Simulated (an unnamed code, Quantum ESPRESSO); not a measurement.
# Thickness dependence of honeycomb InP, part 6 of 8

Aim: screening, gap and ionisation potential of honeycomb InP against the number of layers.

Quantum ESPRESSO 7.5; plane-wave DFT, LDA, GBRV ultrasoft pseudopotentials; geometry by the unnamed code with PAW datasets.

So far. Step 14 (Band structure, 2 layers: no field): An edge by band count lies at the Fermi level or within reach of the smearing, so that band is partly filled. Step 14 (Band structure, 2 layers: no field): Along this path the valence top lies at Γ and the conduction bottom at Γ.

### 16. Relaxation with the unnamed code, 3 layers

Level of this step: plane-wave DFT, PBE-D3(BJ), unnamed-code PAW (unnamed code).

System of this step: honeycomb InP, 3 layers, AA' stacking. The cell holds 6 atoms: 3 P and 3 In. Its edges and angles: a = 4.250 Å, b = 4.250 Å, c = 25.100 Å, α = 90.0°, β = 90.0°, γ = 120.0°. It derives from InP. Vacuum lies along c.

The input, input.yaml:

```yaml
crystal:
  lattice:
    - [4.25, 0.0, 0.0]
    - [-2.125, 3.6806079661, 0.0]
    - [0.0, 0.0, 25.1]
  atoms:
    - { symbol: P, position: [0.6666666667, 0.3333333333, 0.3386454183] }
    - { symbol: In, position: [0.3333333333, 0.6666666667, 0.3585657371] }
    - { symbol: P, position: [0.3333333333, 0.6666666667, 0.4900398406] }
    - { symbol: In, position: [0.6666666667, 0.3333333333, 0.5099601594] }
    - { symbol: P, position: [0.6666666667, 0.3333333333, 0.6414342629] }
    - { symbol: In, position: [0.3333333333, 0.6666666667, 0.6613545817] }
kpoints:
  mp_grid: { grid: [6, 6, 1] }
hamiltonian:
  xc: pbe
  dispersion: d3bj
scf:
  occupations: { method: fermi_dirac, width: 0.05 }
  convergence: { dr2_threshold: 1.0e-08 }
efield:
  axis: 3
  dipole_correction: true
  ramp_position: 0.97
  ramp_width: 0.04
relax:
  f_tol: 0.01
  cell: { fix: [c, alpha, beta] }
output:
  write_potential: true
  write_density: true
  volumetric_format: npy
```

Started as:

```
> dft run input.yaml --threads 2 --pin off --max-ram 4096MiB --backend cpu --events-out ev --progress --plain --runs-dir out
```

Numbers of over 12 decimals in the logs are rounded to 6 here.

Output:

```text
[...]
Crystal: 6 atoms, lattice volume = 392.629 Å³
Basis set: ecut = 420 eV, 7613 PW (Γ), exchange–correlation on 60×60×360 points (8 copies of the dense FFT grid, shifted against one another)
Bands: 33, of which v1, the nominal top of the filled ones, is band 27 counted from 1 (26 counted from 0)
Symmetry: 6 space group operations
[...]
k-points: 7 of 36 (time reversal used)
[...]
SCF iter   1: F=—  HF=-19061.173694 eV  |F-HF|=—  |Δ(HF+E_count)|=         —  Δρ=2.89e-3  dr2=8.42e-1  ethr=1.77e-3  p=0.131 e·Å  D=6.02e-2 V/Å  ΔV_dip=-1.51 eV  dr2_dipole=5.04e-1  V_vac-E_F(+/−)=3.93/5.44 eV  ⟨swp⟩=10.4  Hψ=1283  notcnv=0
[...]
SCF iter  14: F=-19061.089780 eV  HF=-19061.089780 eV  |F-HF|=4.24e-9  |Δ(HF+E_count)|=   1.23e-8  Δρ=5.67e-7  dr2=1.95e-9  ethr=1.85e-11  p=0.232 e·Å  D=1.07e-1 V/Å  ΔV_dip=-2.69 eV  dr2_dipole=1.88e-10  V_vac-E_F(+/−)=3.01/5.70 eV  ⟨swp⟩=8.3  Hψ=1740  notcnv=0
SCF 1 converged in 14 iterations: F = -19061.089780 eV  dr2 = 1.95e-9
[...]
relax step   1: F+E_penalty+E_count = -19061.08977965 eV  Δ(F+E_penalty+E_count) = +0.000e0 eV  max|allowed force component| = 4.343e-1 eV/Å  Δτ_max = 0.0000 Å  P = -0.664 GPa  Ω = 392.629 Å³  fix = [c, alpha, beta]  reactions: c -1.173 GPa  (14 SCF iters, accepted)
Crystal: 6 atoms, lattice volume = 387.482 Å³
Basis set: ecut = 420 eV, 7493 PW (Γ), exchange–correlation on 60×60×360 points (8 copies of the dense FFT grid, shifted against one another)
[...]
SCF iter  11: F=-19061.271490 eV  HF=-19061.271490 eV  |F-HF|=3.33e-9  |Δ(HF+E_count)|=   2.32e-8  Δρ=3.82e-7  dr2=8.94e-10  ethr=1.85e-11  p=0.244 e·Å  D=1.14e-1 V/Å  ΔV_dip=-2.86 eV  dr2_dipole=1.79e-10  V_vac-E_F(+/−)=2.95/5.81 eV  ⟨swp⟩=9.7  Hψ=1663  notcnv=0
SCF 2 converged in 11 iterations: F = -19061.271490 eV  dr2 = 8.94e-10
[...]
relax step   2: F+E_penalty+E_count = -19061.27149046 eV  Δ(F+E_penalty+E_count) = -1.817e-1 eV  max|allowed force component| = 4.104e-1 eV/Å  Δτ_max = 0.1945 Å  P = -0.369 GPa  Ω = 387.482 Å³  energy of the carried Pulay correction = +4.591e-4 eV  fix = [c, alpha, beta]  reactions: c -1.148 GPa  (11 SCF iters, accepted)
Crystal: 6 atoms, lattice volume = 385.727 Å³
Basis set: ecut = 420 eV, 7445 PW (Γ), exchange–correlation on 60×60×360 points (8 copies of the dense FFT grid, shifted against one another)
[...]
SCF iter   9: F=-19061.419329 eV  HF=-19061.419329 eV  |F-HF|=2.40e-8  |Δ(HF+E_count)|=   6.20e-8  Δρ=9.93e-7  dr2=6.75e-9  ethr=1.85e-11  p=0.248 e·Å  D=1.17e-1 V/Å  ΔV_dip=-2.92 eV  dr2_dipole=7.12e-10  V_vac-E_F(+/−)=2.97/5.89 eV  ⟨swp⟩=8.4  Hψ=1826  notcnv=0
SCF 3 converged in 9 iterations: F = -19061.419329 eV  dr2 = 6.75e-9
relax step   3: F+E_penalty+E_count = -19061.41932869 eV  Δ(F+E_penalty+E_count) = -1.478e-1 eV  max|allowed force component| = 2.970e-1 eV/Å  Δτ_max = 0.1948 Å  P = -0.315 GPa  Ω = 385.727 Å³  energy of the carried Pulay correction = +6.169e-4 eV  fix = [c, alpha, beta]  reactions: c -0.789 GPa  (9 SCF iters, accepted)
[... from here on, the SCF cycles and remarks between the steps are left out ...]
relax step   4: F+E_penalty+E_count = -19061.45858971 eV  Δ(F+E_penalty+E_count) = -3.926e-2 eV  max|allowed force component| = 3.094e-1 eV/Å  Δτ_max = 0.1741 Å  P = +0.010 GPa  Ω = 386.891 Å³  energy of the carried Pulay correction = +5.121e-4 eV  fix = [c, alpha, beta]  reactions: c +0.114 GPa  (9 SCF iters, accepted)
relax step   5: F+E_penalty+E_count = -19061.45809914 eV  Δ(F+E_penalty+E_count) = +4.906e-4 eV  max|allowed force component| = 2.147e-1 eV/Å  Δτ_max = 0.1208 Å  P = +0.392 GPa  Ω = 386.428 Å³  energy of the carried Pulay correction = +5.538e-4 eV  fix = [c, alpha, beta]  (10 SCF iters, rejected (line search))
relax step   6: F+E_penalty+E_count = -19061.47366871 eV  Δ(F+E_penalty+E_count) = -1.508e-2 eV  max|allowed force component| = 7.769e-2 eV/Å  Δτ_max = 0.0604 Å  P = +0.036 GPa  Ω = 389.617 Å³  energy of the carried Pulay correction = +2.679e-4 eV  fix = [c, alpha, beta]  reactions: c -0.008 GPa  (8 SCF iters, accepted)
relax step   7: F+E_penalty+E_count = -19061.47747328 eV  Δ(F+E_penalty+E_count) = -3.805e-3 eV  max|allowed force component| = 2.639e-2 eV/Å  Δτ_max = 0.0734 Å  P = +0.013 GPa  Ω = 393.143 Å³  energy of the carried Pulay correction = -4.550e-5 eV  fix = [c, alpha, beta]  reactions: c -0.034 GPa  (9 SCF iters, accepted)
relax step   8: F+E_penalty+E_count = -19061.47980129 eV  Δ(F+E_penalty+E_count) = -2.328e-3 eV  max|allowed force component| = 3.342e-2 eV/Å  Δτ_max = 0.0780 Å  P = -0.006 GPa  Ω = 396.738 Å³  energy of the carried Pulay correction = -3.622e-4 eV  fix = [c, alpha, beta]  reactions: c -0.029 GPa  (9 SCF iters, accepted)
relax step   9: F+E_penalty+E_count = -19061.50100798 eV  Δ(F+E_penalty+E_count) = -2.121e-2 eV  max|allowed force component| = 1.926e-1 eV/Å  Δτ_max = 0.1915 Å  P = -0.127 GPa  Ω = 404.012 Å³  energy of the carried Pulay correction = -9.941e-4 eV  fix = [c, alpha, beta]  reactions: c -0.153 GPa  (10 SCF iters, accepted)
relax step  10: F+E_penalty+E_count = -19061.56405020 eV  Δ(F+E_penalty+E_count) = -6.304e-2 eV  max|allowed force component| = 3.142e-1 eV/Å  Δτ_max = 0.1934 Å  P = -0.228 GPa  Ω = 408.007 Å³  energy of the carried Pulay correction = -1.336e-3 eV  fix = [c, alpha, beta]  reactions: c -0.293 GPa  (9 SCF iters, accepted)
relax step  11: F+E_penalty+E_count = -19061.62441982 eV  Δ(F+E_penalty+E_count) = -6.037e-2 eV  max|allowed force component| = 1.472e-1 eV/Å  Δτ_max = 0.2000 Å  P = -0.122 GPa  Ω = 411.200 Å³  energy of the carried Pulay correction = -1.607e-3 eV  fix = [c, alpha, beta]  reactions: c -0.073 GPa  (9 SCF iters, accepted)
relax step  12: F+E_penalty+E_count = -19061.36698410 eV  Δ(F+E_penalty+E_count) = +2.574e-1 eV  max|allowed force component| = 6.739e-1 eV/Å  Δτ_max = 0.1300 Å  P = +2.535 GPa  Ω = 377.139 Å³  energy of the carried Pulay correction = +1.400e-3 eV  fix = [c, alpha, beta]  (9 SCF iters, rejected (line search))
relax step  13: F+E_penalty+E_count = -19061.63279737 eV  Δ(F+E_penalty+E_count) = -8.378e-3 eV  max|allowed force component| = 1.019e-1 eV/Å  Δτ_max = 0.0463 Å  P = -0.031 GPa  Ω = 408.467 Å³  energy of the carried Pulay correction = -1.376e-3 eV  fix = [c, alpha, beta]  reactions: c -0.007 GPa  (9 SCF iters, accepted)
relax step  14: F+E_penalty+E_count = -19061.65003951 eV  Δ(F+E_penalty+E_count) = -1.724e-2 eV  max|allowed force component| = 1.004e-1 eV/Å  Δτ_max = 0.0978 Å  P = +0.073 GPa  Ω = 403.646 Å³  energy of the carried Pulay correction = -9.626e-4 eV  fix = [c, alpha, beta]  reactions: c +0.175 GPa  (8 SCF iters, accepted)
relax step  15: F+E_penalty+E_count = -19061.68696861 eV  Δ(F+E_penalty+E_count) = -3.693e-2 eV  max|allowed force component| = 9.236e-2 eV/Å  Δτ_max = 0.1459 Å  P = +0.236 GPa  Ω = 394.081 Å³  energy of the carried Pulay correction = -1.284e-4 eV  fix = [c, alpha, beta]  reactions: c +0.285 GPa  (10 SCF iters, accepted)
relax step  16: F+E_penalty+E_count = -19061.66780341 eV  Δ(F+E_penalty+E_count) = +1.917e-2 eV  max|allowed force component| = 3.317e-1 eV/Å  Δτ_max = 0.1934 Å  P = +0.036 GPa  Ω = 386.430 Å³  energy of the carried Pulay correction = +5.536e-4 eV  fix = [c, alpha, beta]  (10 SCF iters, rejected (line search))
relax step  17: F+E_penalty+E_count = -19061.69782664 eV  Δ(F+E_penalty+E_count) = -1.086e-2 eV  max|allowed force component| = 8.288e-2 eV/Å  Δτ_max = 0.0928 Å  P = +0.078 GPa  Ω = 392.719 Å³  energy of the carried Pulay correction = -7.973e-6 eV  fix = [c, alpha, beta]  reactions: c +0.069 GPa  (9 SCF iters, accepted)
relax step  18: F+E_penalty+E_count = -19061.70086204 eV  Δ(F+E_penalty+E_count) = -3.035e-3 eV  max|allowed force component| = 1.265e-2 eV/Å  Δτ_max = 0.0410 Å  P = -0.011 GPa  Ω = 392.023 Å³  energy of the carried Pulay correction = +5.371e-5 eV  fix = [c, alpha, beta]  reactions: c -0.004 GPa  (9 SCF iters, accepted)
relax step  19: F+E_penalty+E_count = -19061.70097052 eV  Δ(F+E_penalty+E_count) = -1.085e-4 eV  max|allowed force component| = 2.630e-3 eV/Å  Δτ_max = 0.0064 Å  P = +0.007 GPa  Ω = 391.549 Å³  energy of the carried Pulay correction = +9.578e-5 eV  fix = [c, alpha, beta]  reactions: c +0.001 GPa  (7 SCF iters, accepted)
[...]
SCF iter   5: F=-19061.700876 eV  HF=-19061.700876 eV  |F-HF|=5.73e-9  |Δ(HF+E_count)|=   4.07e-9  Δρ=1.31e-6  dr2=7.32e-9  ethr=1.85e-11  p=0.124 e·Å  D=5.75e-2 V/Å  ΔV_dip=-1.44 eV  dr2_dipole=5.66e-10  V_vac-E_F(+/−)=4.37/5.81 eV  ⟨swp⟩=10.0  Hψ=1893  notcnv=0
SCF 20 converged in 5 iterations: F = -19061.700876 eV  dr2 = 7.32e-9
relax step  20: F+E_penalty+E_count = -19061.70087550 eV  Δ(F+E_penalty+E_count) = +9.502e-5 eV  max|allowed force component| = 2.622e-3 eV/Å  Δτ_max = 0.0000 Å  P = +0.008 GPa  Ω = 391.549 Å³  fix = [c, alpha, beta]  reactions: c +0.001 GPa  stress off target by 1.09e-2 GPa on what of the cell is left free  SCF on the basis re-selected at this cell (its energy is not comparable with the rows above)  (5 SCF iters)
[...]
WARN: The output density's exchange-correlation potential varies sharply where the density is thin. Do not read a vacuum level from v_tot or v_xc, or from such a field of the output density. On a cell that repeats whose density bears no net charge and no dipole along the vacuum's axis use v_es (v_loc + v_h of the components); under efield.dipole_correction with no amplitude use v_es + v_field, which holds any externa [...]
SCF converged after 5 iterations
Free energy (F): -19061.700876 eV
[...]
Internal energy: -19061.693197 eV  (E = F + TS)
E sigma→0 (E₀):  -19061.697036 eV
Entropy (-TS):   -0.007679 eV (-1.280 meV/atom)
Fermi energy:    -0.270921 eV
Dipole field:    D = 0.057493 V/Å  (p = 0.124406 e·Å, saw-weighted, corrected)
Work function:   Φ+ = 4.3713 eV   Φ− = 5.8144 eV
[...]
--- Forces (eV/Å), atoms counted from 1 ---
  atom   1  P      0.00000000     0.00000000    -0.00089143
  atom   2  In     0.00000000    -0.00000000     0.00019154
  atom   3  P      0.00000000    -0.00000000    -0.00070055
  atom   4  In     0.00000000     0.00000000    -0.00070344
  atom   5  P      0.00000000     0.00000000     0.00261968
  atom   6  In     0.00000000    -0.00000000    -0.00052783
  max |Σ_I F_I| component: 1.20e-5 eV/Å
--- Stress (GPa, compression-positive) ---
        0.010909       0.000000       0.000000
        0.000000       0.010909      -0.000000
       -0.000000      -0.000000       0.000962
  P = ⅓ Tr σ = 0.0076 GPa (0.076 kbar)
--- Band table (eV; the first three rows and the last of 7) ---
  k-point 0: bands = [... 23 lower, -1.5459, -1.2618, -0.9082, -0.3637, -0.3637, 0.2220, 0.9095, 2.9022, ... 2 higher]
  k-point 1: bands = [... 23 lower, -1.8725, -1.7350, -0.7456, -0.7164, 0.2178, 1.2099, 1.9848, 2.4999, ... 2 higher]
  k-point 2: bands = [... 23 lower, -2.4016, -1.9815, -1.3426, -0.6869, 0.2631, 1.2352, 1.7041, 2.3835, ... 2 higher]
  k-point 6: bands = [... 23 lower, -2.9025, -2.7285, -2.5016, -0.3116, 1.1653, 1.9999, 2.6153, 3.7176, ... 2 higher]
--- Relaxed structure (19 steps of the walk, 16 accepted, 1 SCFs on fresh bases) ---
[...]
cell:  # Å, volume = 391.5493 Å³
    - [4.244153, 0, 0]
    - [-2.122077, 3.675544, 0]
    - [0, 0, 25.1]
  atoms:
    - { symbol: P, position: [0.666667, 0.333333, 0.357399] }
    - { symbol: In, position: [0.333333, 0.666667, 0.379755] }
    - { symbol: P, position: [0.333333, 0.666667, 0.494259] }
    - { symbol: In, position: [0.666667, 0.333333, 0.520585] }
    - { symbol: P, position: [0.666667, 0.333333, 0.636502] }
    - { symbol: In, position: [0.333333, 0.666667, 0.611500] }
```

Wall time 83 s (2 threads of Arm Neoverse V2, shared host); peak memory 0.56 GiB; 2.7 min of CPU time.

Relaxation path:

| step | energy less that of the first step (eV) | largest force component (eV/Å) | pressure (GPa) | volume (Å³) |
| --- | --- | --- | --- | --- |
| 1 | 0.0000 | 0.4343 | -0.66 | 392.63 |
| 2 | -0.1817 | 0.4104 | -0.37 | 387.48 |
| 3 | -0.3295 | 0.2970 | -0.31 | 385.73 |
| 4 | -0.3688 | 0.3094 | 0.01 | 386.89 |
| 5 | -0.3683 | 0.2147 | 0.39 | 386.43 |
| 6 | -0.3839 | 0.0777 | 0.04 | 389.62 |
| 7 | -0.3877 | 0.0264 | 0.01 | 393.14 |
| 8 | -0.3900 | 0.0334 | -0.01 | 396.74 |
| 9 | -0.4112 | 0.1926 | -0.13 | 404.01 |
| 10 | -0.4743 | 0.3142 | -0.23 | 408.01 |
| 11 | -0.5346 | 0.1472 | -0.12 | 411.20 |
| 12 | -0.2772 | 0.6739 | 2.54 | 377.14 |
| 13 | -0.5430 | 0.1019 | -0.03 | 408.47 |
| 14 | -0.5603 | 0.1004 | 0.07 | 403.65 |
| 15 | -0.5972 | 0.0924 | 0.24 | 394.08 |
| 16 | -0.5780 | 0.3317 | 0.04 | 386.43 |
| 17 | -0.6080 | 0.0829 | 0.08 | 392.72 |
| 18 | -0.6111 | 0.0126 | -0.01 | 392.02 |
| 19 | -0.6112 | 0.0026 | 0.01 | 391.55 |
| 20* | -0.6111 | 0.0026 | 0.01 | 391.55 |

Relaxation steps marked * repeat the geometry before them on a plane-wave basis chosen anew for their cell, so energy and pressure can jump there. Relaxation steps 5, 12, 16 were tried and not accepted.

| cell as run | before | after | change |
| --- | --- | --- | --- |
| a (Å) | 4.250 | 4.244 | -0.1 % |
| b (Å) | 4.250 | 4.244 | -0.1 % |

The atoms that moved most (Å, along periodic axes as changes of fractional coordinates times the final cell, across vacuum about the mean position):

| atom | dx | dy | dz | length |
| --- | --- | --- | --- | --- |
| In6 | 0.000 | 0.000 | -1.251 | 1.251 |
| In2 | 0.000 | 0.000 | 0.532 | 0.532 |
| P1 | 0.000 | 0.000 | 0.471 | 0.471 |
| In4 | 0.000 | 0.000 | 0.267 | 0.267 |
| P5 | 0.000 | 0.000 | -0.124 | 0.124 |
| P3 | 0.000 | 0.000 | 0.106 | 0.106 |

The relaxed structure:

```xyz
6
Lattice="4.2442 0.0000 0.0000 -2.1221 3.6755 0.0000 0.0000 0.0000 25.1000" Properties=species:S:1:pos:R:3
P     2.1221    1.2252    8.9707
In    0.0000    2.4504    9.5319
P     0.0000    2.4504   12.4059
In    2.1221    1.2252   13.0667
P     2.1221    1.2252   15.9762
In    0.0000    2.4504   15.3487
```

Read from the output:

```
free energy                     : -19061.7009 eV
energy at zero smearing         : -19061.6970 eV
smearing term TS                : 0.007679 eV
Fermi energy                    : -0.2709 eV
work function of the upper face : 4.371 eV
work function of the lower face : 5.814 eV
dipole along the normal         : 0.1244 e·Å
```

### 17. SCF with pw.x, 3 layers: no field

Level of this step: plane-wave DFT, LDA, GBRV ultrasoft pseudopotentials (Quantum ESPRESSO 7.5).

The input, n3.f0.in:

```
&control
  prefix = 'n3.f0'
  outdir = './out'
  pseudo_dir = './pseudo'
  calculation = 'scf'
  tprnfor = .true.
  tefield = .true.
  dipfield = .true.
/
&system
  ibrav = 0
  nat = 6
  ntyp = 2
  ecutwfc = 40
  ecutrho = 200
  occupations = 'smearing'
  smearing = 'fd'
  degauss = 0.004
  edir = 3
  emaxpos = 0.97
  eopreg = 0.04
  eamp = 0.0
  nbnd = 31
/
&electrons
  conv_thr = 1e-09
  mixing_beta = 0.4
  electron_maxstep = 120
  mixing_mode = 'plain'
/
ATOMIC_SPECIES
  P   30.9738  p_lda_v1.5.uspp.F.UPF
  In  114.8180  in_lda_v1.4.uspp.F.UPF
CELL_PARAMETERS angstrom
  4.24415319430411 0.00000000000000 0.00000000000000
  -2.12207659715206 3.67554448382023 0.00000000000000
  0.00000000000000 0.00000000000000 25.10000000000000
ATOMIC_POSITIONS crystal
  P   0.666666666667 0.333333333333 0.357399189605
  In  0.333333333333 0.666666666667 0.379755030539
  P   0.333333333333 0.666666666667 0.494259024729
  In  0.666666666667 0.333333333333 0.520584966274
  P   0.666666666667 0.333333333333 0.636501607724
  In  0.333333333333 0.666666666667 0.611500181129
K_POINTS automatic
  6 6 1 0 0 0
```

Started as:

```
> OMP_NUM_THREADS=1 mpirun -n 2 pw.x -nk 2 -in n3.f0.in > n3.f0.out
```

Output:

```text
[banner, memory and clock lines left out]
Program PWSCF v.7.5 starts
[...]
number of electrons       =        54.00
     number of Kohn-Sham states=           31
     kinetic-energy cutoff     =      40.0000  Ry
     charge density cutoff     =     200.0000  Ry
[...]
number of k points=    20  Fermi-Dirac smearing, width (Ry)=  0.0040
[...]
Dense  grid:   125985 G-vectors     FFT dimensions: (  40,  40, 216)
[...]
negative rho (up, down):  5.460E-04 0.000E+00
[...]
Starting wfcs are   39 randomized atomic wfcs
[...]
negative rho (up, down):  3.153E-04 0.000E+00
[...]
estimated scf accuracy    <       8.15891188 Ry
[...]
negative rho (up, down):  3.479E-04 0.000E+00
[...]
estimated scf accuracy    <      87.62075701 Ry
[...]
negative rho (up, down):  3.900E-05 0.000E+00
[...]
estimated scf accuracy    <      86.90218428 Ry
[...]
negative rho (up, down):  5.266E-05 0.000E+00
[...]
estimated scf accuracy    <       0.71209092 Ry
[...]
negative rho (up, down):  6.001E-05 0.000E+00
[...]
estimated scf accuracy    <       0.28588408 Ry
[...]
negative rho (up, down):  5.013E-05 0.000E+00
[...]
estimated scf accuracy    <       0.15307515 Ry
[...]
negative rho (up, down):  5.956E-05 0.000E+00
[...]
estimated scf accuracy    <       0.04327301 Ry
[...]
negative rho (up, down):  9.626E-05 0.000E+00
[...]
estimated scf accuracy    <       0.01194892 Ry
[...]
negative rho (up, down):  1.342E-04 0.000E+00
[...]
estimated scf accuracy    <       0.00135968 Ry
[...]
negative rho (up, down):  2.631E-04 0.000E+00
[...]
estimated scf accuracy    <       0.00015577 Ry
[...]
negative rho (up, down):  2.705E-04 0.000E+00
[...]
estimated scf accuracy    <       0.00002456 Ry
[...]
negative rho (up, down):  3.017E-04 0.000E+00
[...]
estimated scf accuracy    <       0.00000474 Ry
[...]
negative rho (up, down):  3.182E-04 0.000E+00
[...]
estimated scf accuracy    <       0.00000029 Ry
[...]
negative rho (up, down):  3.222E-04 0.000E+00
[...]
estimated scf accuracy    <       0.00000012 Ry
[...]
negative rho (up, down):  3.243E-04 0.000E+00
[...]
estimated scf accuracy    <       0.00000002 Ry
[...]
negative rho (up, down):  3.246E-04 0.000E+00
[...]
estimated scf accuracy    <          4.1E-09 Ry
[...]
negative rho (up, down):  3.249E-04 0.000E+00
[...]
Total length         45.5348 bohr
[...]
estimated scf accuracy    <          1.0E-09 Ry
[...]
negative rho (up, down):  3.250E-04 0.000E+00
[...]
Computed dipole along edir(3) :
        Dipole                0.2187 Ry au,          0.5560 Debye
        Dipole field          0.0010 Ry au,
        Potential amp.       -0.0947 Ry
        Total length         45.5348 bohr
[...]
the Fermi energy is    -0.5391 ev
!    total energy              =    -445.95883221 Ry
     estimated scf accuracy    <          1.4E-10 Ry
     smearing contrib. (-TS)   =      -0.00066724 Ry
     internal energy E=F+TS    =    -445.95816497 Ry
[...]
one-electron contribution =   -2329.12641445 Ry
     hartree contribution      =    1185.50820086 Ry
     xc contribution           =    -129.19159454 Ry
     ewald contribution        =     826.85141560 Ry
     electric field correction =       0.00022755 Ry
     convergence has been achieved in  18 iterations
     negative rho (up, down):  3.250E-04 0.000E+00
[...]
Total force =     0.012227     Total SCF correction =     0.000064
[...]
```

Read from the output:

| Property | Result |
| --- | --- |
| free energy | -6067.5790 eV |
| energy at zero smearing | -6067.5745 eV |
| Fermi energy | -0.5391 eV |
| dipole along the normal | 0.1158 e·Å |
| valence top, on the run's zero | -0.5807 eV |
| conduction bottom, on the run's zero | -0.6452 eV |

By band count these two levels touch or overlap: there is no gap, and they are no band edges.

### 18. Electrostatic potential, 3 layers

The input, n3.f0.pot.in:

```
&inputpp
  prefix = 'n3.f0'
  outdir = './out'
  filplot = 'n3.f0.pot.dat'
  plot_num = 11
/
```

Started as:

```
> OMP_NUM_THREADS=1 mpirun -n 2 pp.x -in n3.f0.pot.in > n3.f0.pot.out
```

Read from the output:

| Quantity | Value |
| --- | --- |
| work function of the upper face | 4.658 eV |
| slope of the potential above | 4.27e-5 eV/Å |
| upper vacuum line continued to the top atoms, over the Fermi level | 4.657 eV |
| work function of the lower face | 6.000 eV |
| slope of the potential below | -3.50e-5 eV/Å |
| lower vacuum line continued to the bottom atoms, over the Fermi level | 6.000 eV |

(Continued in part 7 of 8.)

[Logs are printed without paths, hosts, clocks, repeated set-up lines and the standing remarks that a program may print on its own settings, such as how far it seeks lower states.]

[Hosts, paths, dates, database ids (printed as entryN), source tags and the programs' standing remarks are cut or masked in the printed files.]

[Maps of the electrostatic potential energy from the unnamed code leave out the sawtooth potential of an applied field or a dipole correction, so their vacuum need not be flat; planar profiles and work functions include it.]
